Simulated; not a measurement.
## BaH2 (model cell, started as rutile): following an unstable mode

Aim: this structure of BaH2 (model cell, started as rutile) is to be tested for unstable modes, and one is followed downhill.

Main program and level: unnamed code; DFT PBEsol, scalar-relativistic, plane waves, PAW.

Most raw output is cut from this account.

The structure was built from a prototype and need not be the compound's stable phase.

### 1. The structure

It takes space group P4_2/mnm (No. 136, tetragonal). Conventional cell: a = 5.768 Å, b = 5.768 Å, c = 4.349 Å, α = 90.00°, β = 90.00°, γ = 90.00°. Ba has 6 H at 2.60 to 2.63 Å nearest. H has 3 Ba at 2.60 to 2.63 Å nearest. Farther neighbours are not listed.

### 2. The dispersion

The cell comes from relaxations at this level that are not shown. The mesh has a single point along some directions, so zone-edge points there are not solved. Linear response on a 1×1×2 q mesh gives force constants as far as a supercell of that size would.

Contents of input.yaml:

```yaml
crystal:
  lattice:
    - [5.7680838201, 0.0, 0.0]
    - [0.0, 5.7680838201, 0.0]
    - [0.0, 0.0, 4.3488321063]
  atoms:
    - { symbol: Ba, position: [0.0, 0.0, 0.0] }
    - { symbol: Ba, position: [0.5, 0.5, 0.5] }
    - { symbol: H, position: [0.318651767, 0.318651767, 0.0] }
    - { symbol: H, position: [0.681348233, 0.681348233, 0.0] }
    - { symbol: H, position: [0.818651767, 0.181348233, 0.5] }
    - { symbol: H, position: [0.181348233, 0.818651767, 0.5] }
kpoints:
  mp_grid: { grid: [4, 4, 6] }
hamiltonian:
  xc: pbesol
scf:
  occupations: { method: fixed }
output:
  eigenvalues: true
phonons:
  method: dfpt
  dielectric: true
  rigid_motions: translations
  raman: true
  qmesh: [1, 1, 2]
  temperatures: { t_max: 1000, t_step: 50 }
  qpath:
    path:
      - [[0.0, 0.0, 0.0], [0.0, 0.5, 0.0], [0.5, 0.5, 0.0], [0.0, 0.0, 0.0], [0.0, 0.0, 0.5], [0.0, 0.5, 0.5], [0.5, 0.5, 0.5], [0.0, 0.0, 0.5]]
      - [[0.0, 0.5, 0.0], [0.0, 0.5, 0.5]]
      - [[0.5, 0.5, 0.0], [0.5, 0.5, 0.5]]
    npoints: 10
```

The run is started by

```sh
$ dft run input.yaml --threads 8 --pin off --max-ram 14336MiB --backend cpu --events-out ev --progress --plain --runs-dir out
```

Elapsed: 64 s, on 8 threads of Arm Neoverse V2, shared host; peak memory 2 GiB; 8 min of CPU time.

Numbers from this step:

```
gap on the k-mesh                                             : 1.655 eV
volume per atom                                               : 24.11 Å³
sum-rule residual before enforcement                          : 6.31e-5 eV/Å²
miss of the charge sum rule                                   : 2.28e-4 e
estimated error of the dielectric tensor                      : 0.01087
estimated error of the Born charges                           : 0.01079 e
point group                                                   : 4/mmm
highest optical mode at the zone centre (no LO-TO term)       : 1029 cm⁻¹
lowest optical zone-centre mode                               : -187.3 cm⁻¹
mean high-frequency dielectric constant                       : 3.512
largest Born charge (third of the trace)                      : 2.218 e
top of the zone-centre spectrum with the field                : 1029 cm⁻¹
lowest mode on the q mesh (acoustic modes at Γ apart)         : -187.3 cm⁻¹
highest frequency at a solved wavevector (no LO-TO term at Γ) : 1029 cm⁻¹
```

Frequencies (cm⁻¹) solved at each irreducible wavevector; negative means imaginary. Frequencies by wavevector, by row:

```tsv
q in reciprocal lattice units	star	mode 1	mode 2	mode 3	mode 4	mode 16	mode 17	mode 18
0 0 0	1	-187.3	-187.3	-140.9	0	782	924.6	1029
0 0 -0.5	1	-101.5	-101.5	61.7	61.7	856.6	957.6	957.6
```

Symmetry leaves 2 wavevectors to solve. The lowest mode among them, the acoustic zeros apart, lies at Γ and is imaginary, 187.3i cm⁻¹, so the energy falls along it.

The log warns of the k mesh: “the force constants stand on the 4×4×6 k-mesh, whose period is 13.55 times the interband length at k = (0.0000, 0.0000, 0.0000), direct gap 1.655 eV, under 14: take them and everything formed from them as unconverged”.

### 3. The mode frozen in, largest atomic shift 0 Å

The mode followed lies at Γ with frequency 187.3i cm⁻¹ and is 2-fold degenerate, the softest among the wavevectors solved. At small amplitude the distorted cell has space group no. 38 by a symmetry search on the positions. The undistorted cell that holds it gives the zero of energy on the same k mesh.

input.yaml, the sections that differ from step 2:

```yaml
scf:
  occupations: { method: gaussian, width: 0.02 }
output:
  forces: true
  stress: true
  eigenvalues: true
# crystal, kpoints, hamiltonian: as in step 2
# phonons: removed
```

Elapsed: 0.63 s, on 8 threads; peak memory 0.49 GiB; 3.6 s of CPU time.

Numbers from this step:

* pressure: -0.003039 GPa
* energy from the undistorted cell: 0 meV/atom

At this level the gap is 1.66 eV on the k-mesh of the self-consistent run, which can miss the band edges.

### 4. The mode frozen in, largest atomic shift 0.45 Å

The atoms are moved along the unstable eigenvector, the largest shift by 0.45 Å, with the cell fixed.

input.yaml, the sections that differ from step 3:

```yaml
crystal:
  lattice:
    - [5.7680838201, 0.0, 0.0]
    - [0.0, 5.7680838201, 0.0]
    - [0.0, 0.0, 4.3488321063]
  atoms:
    - { symbol: Ba, position: [0.0021622059, -0.0021622059, 0.0] }
    - { symbol: Ba, position: [0.4986974491, 0.5013025509, 0.5] }
    - { symbol: H, position: [0.263486471, 0.3738170631, 0.0] }
    - { symbol: H, position: [0.6261829369, 0.736513529, 0.0] }
    - { symbol: H, position: [0.8152586036, 0.1847413964, 0.5] }
    - { symbol: H, position: [0.1779550696, 0.8220449304, 0.5] }
# kpoints, hamiltonian, scf, output: as in step 3
```

The job ended after 0.95 s (8 threads; peak memory 0.43 GiB; 6.1 s of CPU time).

Numbers from this step:

```
pressure                         : -0.6821 GPa
gap on the k-mesh                : 1.951 eV
energy from the undistorted cell : -1.887 meV/atom
```

The energy, extrapolated to zero smearing, is -1.89 meV/atom against the undistorted cell.

The run ends at a pressure of -0.68 GPa, with forces up to 0.27 eV/Å.

### 5. Energy along the mode, all amplitudes (two of the runs are shown above)

An imaginary frequency means negative curvature, so the energy should fall and then rise again as anharmonic terms take over.

Numbers from this step:

```yaml
depth_at_the_lowest_point_sampled: 1.887 meV/atom
largest_atomic_shift_at_that_point: 0.45 Å
```

Energy from the parent against largest atomic shift:

```tsv
largest atomic shift (Å)	energy from the parent (meV/atom)
0.000	0
0.040	-0.04
0.080	-0.155
0.140	-0.452
0.220	-0.997
0.320	-1.67
0.450	-1.89
0.600	-0.093
```

Displacement at unit largest shift by atom:

```tsv
atom	x (Å)	y (Å)	z (Å)	size
Ba1	0.028	-0.028	0.000	0.040
Ba2	-0.017	0.017	0.000	0.024
H3	-0.707	0.707	0.000	1.000
H4	-0.707	0.707	0.000	1.000
H5	-0.043	0.043	0.000	0.061
H6	-0.043	0.043	0.000	0.061
```

The lowest of the steps tried is at 0.45 Å, 1.89 meV/atom below the parent; the bottom of the well need not coincide with a step.

### 6. Relaxation from the frozen mode

Starting from the lowest point found, all atoms and the cell are let go, so that strain and other modes of the same symmetry can join in.

input.yaml, as its differences from that of step 4:

```diff
@@ -17,3 +17,3 @@
 scf:
-  occupations: { method: gaussian, width: 0.02 }
+  occupations: { method: fixed }
 output:
@@ -22 +22,6 @@
   eigenvalues: true
+relax:
+  adjacent_minimum: "off"
+  f_tol: 0.002
+  max_steps: 120
+  cell: { stress_tol: 0.03 }
```

Wall time 13 s (8 threads); peak memory 0.5 GiB; 97 s of CPU time.

Step by step:

```tsv
step	energy less that of the first step (eV)	largest force component (eV/Å)	pressure (GPa)	volume (Å³)
1	0.0000	0.1914	-0.68	144.69
2	0.0135	0.4290	0.27	139.10
3	-0.0357	0.0451	-0.31	140.92
4	-0.0654	0.0390	-0.39	137.50
5	-0.1053	0.2020	0.00	130.50
6	-0.1257	0.2915	0.65	121.27
7	-0.1586	0.0383	-0.09	122.29
8	-0.1595	0.0164	-0.02	122.66
9	-0.1598	0.0040	-0.01	122.42
10	-0.1598	0.0008	0.00	122.38
11*	-0.1567	0.0010	-0.02	122.38
12	-0.1568	0.0003	0.00	122.13
13*	-0.1567	0.0003	0.00	122.13
```

Relaxation steps marked * repeat the geometry before them on a plane-wave basis chosen anew for their cell, so energy and pressure can jump there. Relaxation step 2 was tried and not accepted.

The run keeps the 4 symmetry operations that it works with, so distortions that break them were not tested.

```tsv
cell as run	before	after	change
a (Å)	5.768	5.201	-9.8 %
b (Å)	5.768	5.201	-9.8 %
c (Å)	4.349	4.523	+4.0 %
γ (°)	90.00	93.27	+3.6 %
volume (Å³/atom)	24.11	20.35	-15.6 %
```

The atoms that moved most (Å, as changes of fractional coordinates times the final cell):

```tsv
atom	dx	dy	dz	length
Ba1	0.255	-0.255	0.000	0.360
H4	-0.287	0.213	0.000	0.357
H3	-0.213	0.287	0.000	0.357
H5	0.178	-0.178	0.000	0.251
Ba2	0.039	-0.039	0.000	0.055
H6	0.029	-0.029	0.000	0.041
```

Final coordinates:

```xyz
6
Lattice="5.1985 -0.1486 0.0000 -0.1486 5.1985 0.0000 0.0000 0.0000 4.5227" Properties=species:S:1:pos:R:3 pbc="T T T"
Ba    0.2661   -0.2661    0.0000
Ba    2.5566    2.4934    2.2614
H     1.1015    2.1912    0.0000
H     2.8588    3.9485    0.0000
H     4.3883    0.6617    2.2614
H     0.8320    4.2179    2.2614
```

Numbers from this step:

```yaml
pressure: -0.002737 GPa
gap_on_the_k_mesh: 1.344 eV
volume_per_atom: 20.35 Å³
```

The distorted start has space group Amm2; the relaxation ends in Amm2.

### 7. Modes of the new phase

A relaxed structure may still be a saddle point, so its zone-centre modes are computed. The response to a homogeneous field gives the Born charges and the dielectric tensor, and its change with displacement the Raman tensors.

Contents of input.yaml:

```yaml
crystal:
  lattice:
    - [5.198547615, -0.1486028435, 0.0]
    - [-0.1486028435, 5.198547615, 0.0]
    - [0.0, 0.0, 4.5227182479]
  atoms:
    - { symbol: Ba, position: [0.0497612354, -0.0497612354, 0.0] }
    - { symbol: Ba, position: [0.5059099682, 0.4940900318, 0.5] }
    - { symbol: H, position: [0.2241130263, 0.4279010725, 0.0] }
    - { symbol: H, position: [0.5720989275, 0.7758869737, 0.0] }
    - { symbol: H, position: [0.8484676164, 0.1515323836, 0.5] }
    - { symbol: H, position: [0.1833919624, 0.8166080376, 0.5] }
kpoints:
  mp_grid: { grid: [4, 4, 6] }
hamiltonian:
  xc: pbesol
scf:
  occupations: { method: fixed }
output:
  eigenvalues: true
phonons:
  method: dfpt
  dielectric: true
  rigid_motions: translations
  raman: true
```

Elapsed: 98 s, on 8 threads; peak memory 2.1 GiB; 12 min of CPU time.

This step gave:

- sum-rule residual before enforcement: 9.66e-5 eV/Å²
- miss of the charge sum rule: 0.001197 e
- estimated error of the dielectric tensor: 0.01118
- estimated error of the Born charges: 0.01091 e
- point group: mm2
- highest optical mode at the zone centre (no LO-TO term): 1075 cm⁻¹
- lowest optical zone-centre mode: -441.3 cm⁻¹
- mean high-frequency dielectric constant: 4.301
- largest Born charge (third of the trace): 2.342 e
- top of the zone-centre spectrum with the field: 1098 cm⁻¹

Without the LO-TO term. Patterns of degenerate modes are one choice out of their space. The modes at Γ (shares of kinetic energy by element, %) (negative means imaginary):

```tsv
mode	frequency (cm⁻¹)	symmetry	Ba %	H %
1	-441.3	B2	1	99
2	-210.2	B2	10	90
3	0.0	acoustic	99	1
4	0.0	acoustic	99	1
5	0.0	acoustic	99	1
6	78.8	B1	100	0
7	102.8	A1	100	0
8	110.0	B2	90	10
9	514.1	B1	1	99
10	515.8	B2	0	100
11	532.2	A1	1	99
12	617.4	B1	0	100
13	631.6	A2	0	100
14	748.6	B2	1	99
15	806.7	A1	1	99
16	895.0	A1	0	100
17	1021.4	B1	0	100
18	1074.9	A1	0	100
```

Displacements in mode 1 (-441.3 cm⁻¹), the largest set to 1:
```
Ba1  0.00  0.00  0.00
Ba2 -0.01 -0.01  0.00
H3  -0.10  0.11  0.00
H4   0.11 -0.10  0.00
H5   0.37  0.37  0.00
H6   1.00  1.00  0.00
```

Displacements in mode 8 (110.0 cm⁻¹), the largest set to 1:
```
Ba1  0.21  0.21  0.00
Ba2 -0.20 -0.20  0.00
H3  -0.48  0.31  0.00
H4   0.31 -0.48  0.00
H5  -1.00 -1.00  0.00
H6  -0.04 -0.04  0.00
```

Optical modes at the zone centre, without and with the macroscopic field of the longitudinal modes; each column is sorted by frequency, so a row need not hold one and the same mode. Modes with and without the field, by row:

```tsv
rank among optical modes	no field (cm⁻¹)	q along (1, 0, 0) (cm⁻¹)	q along (0, 0, 1) (cm⁻¹)
1	-441.3	-390.8	-441.3
2	-210.2	-126.7	-210.2
3	78.8	78.8	81.5
4	102.8	102.9	102.8
5	110	137.8	110
6	514.1	514.1	515.8
7	515.8	515.9	532.2
8	532.2	572.7	608.7
9	617.4	617.4	631.6
10	631.6	631.6	748.6
11	748.6	771.5	794.5
12	806.7	882.8	806.7
13	895	956.1	895
14	1021	1021	1075
15	1075	1083	1098
```

Born charge (rows field, columns displacement) (e), principal values of the symmetric part by kind of site:

```tsv
atom	atoms with these values	low	middle	high	mean
Ba1	1	1.81	1.89	2.27	1.99
Ba2	1	2.14	2.38	2.50	2.34
H3	2	-1.16	-1.16	-0.79	-1.04
H5	1	-1.21	-1.19	-1.13	-1.18
H6	1	-1.24	-1.11	-0.90	-1.08
```

In full for Ba2:

```
2.26 0.12 0.00
0.12 2.26 0.00
0.00 0.00 2.50
```

High-frequency dielectric tensor:

```
4.23 0.13 0.00
0.13 4.23 0.00
0.00 0.00 4.45
```

Transverse modes; imaginary modes are left out. Infrared lines, with heights relative to the strongest:

```tsv
position (cm⁻¹)	label	relative intensity
79	B1	0.3
103	A1	0.0
110	B2	2.2
514	B1	100
516	B2	0.4
532	A1	32
617	B1	7.1
632	A2	0.0
749	B2	45
807	A1	54
895	A1	5.8
1021	B1	22
1075	A1	3.6
```

Activity x (w_L - w)^4 (n + 1)/w, 532 nm, 300 K; imaginary modes are left out; the tensors are static ones, while 532 nm light lies above the computed direct gap, where resonance would change the heights; modes without the macroscopic field alone. Lines of the Raman spectrum (strongest = 100):

```tsv
position (cm⁻¹)	label	relative intensity
79	B1	5.2
103	A1	7.6
110	B2	0.1
514	B1	34
516	B2	19
532	A1	100
617	B1	1.5
632	A2	42
749	B2	19
807	A1	24
895	A1	44
1021	B1	6.6
1075	A1	37
```

Before it was imposed, the acoustic sum rule was missed by 9.7e-5 eV/Å² and the charge sum rule by 0.0012 e. Small misses are needed for a sound result but don't prove that mesh and cutoff are converged. The lowest optical mode is imaginary, 441.3i cm⁻¹, so the energy falls along it.

The log warns of the k mesh: “the force constants stand on the 4×4×6 k-mesh, whose period is 13.93 times the interband length at k = (0.0000, 0.0000, 0.0000), direct gap 2.562 eV, under 14: take them and everything formed from them as unconverged”.

### 8. What came out

| Item | Value |
| --- | --- |
| unstable mode of the parent | q = (0, 0, 0), 187i cm⁻¹ |
| depth at the lowest point sampled | 1.89 meV/atom |
| largest atomic shift at that point | 0.45 Å |
| space group reached (within 0.01 Å) | Amm2 |
| energy gained over the parent (first relaxation, on the mesh of the frozen mode) | 28.0 meV/atom |
| volume per atom, phase reached | 20.4 Å³ |
| gap on the k-mesh, phase reached | 1.34 eV |
| lowest optical zone-centre mode, phase reached | -441 cm⁻¹ |
| highest optical mode at the zone centre (no LO-TO term), phase reached | 1075 cm⁻¹ |

What this shows: Along this mode the structure falls into Amm2, 28.0 meV/atom below the parent. At the parent's cell the well is 1.887 meV/atom deep on the steps tried, with its lowest point at a shift of 0.45 Å. Relaxing atoms and cell changes the gain by +26.12 meV/atom against the lowest step (energies at zero smearing). Most of the total comes from this relaxation. The new phase still has an imaginary mode at the zone centre of its cell, so it is a saddle point on the way to a lower structure. Of the 4 patterns followed to their end from this parent, this one ends 154 meV/atom above the lowest, P4/nmm. Each path keeps the symmetry of its pattern, so a lower phase may lie along a pattern not tried. With the field response the log warns that the k mesh is coarse for the force constants too, so the frequencies may not be converged. The q mesh is too sparse to interpolate, so only the solved wavevectors are given. The program warns that the interpolation holds no quadrupole term, so branches close to Γ can be off in this crystal. The volume moved by more than a tenth on the k mesh of the start, so the energy gain is rough. Spin-orbit coupling is left out, which can matter for the heavy elements here. The starting cell was built on a prototype and not taken from a measurement, so the phase need not exist.

[Logs are printed without paths, hosts, clocks, repeated set-up lines and the standing remarks that a program may print on its own settings, such as how far it seeks lower states.]

[Hosts, paths, dates, database ids (printed as entryN), source tags and the programs' standing remarks are cut or masked in the printed files.]
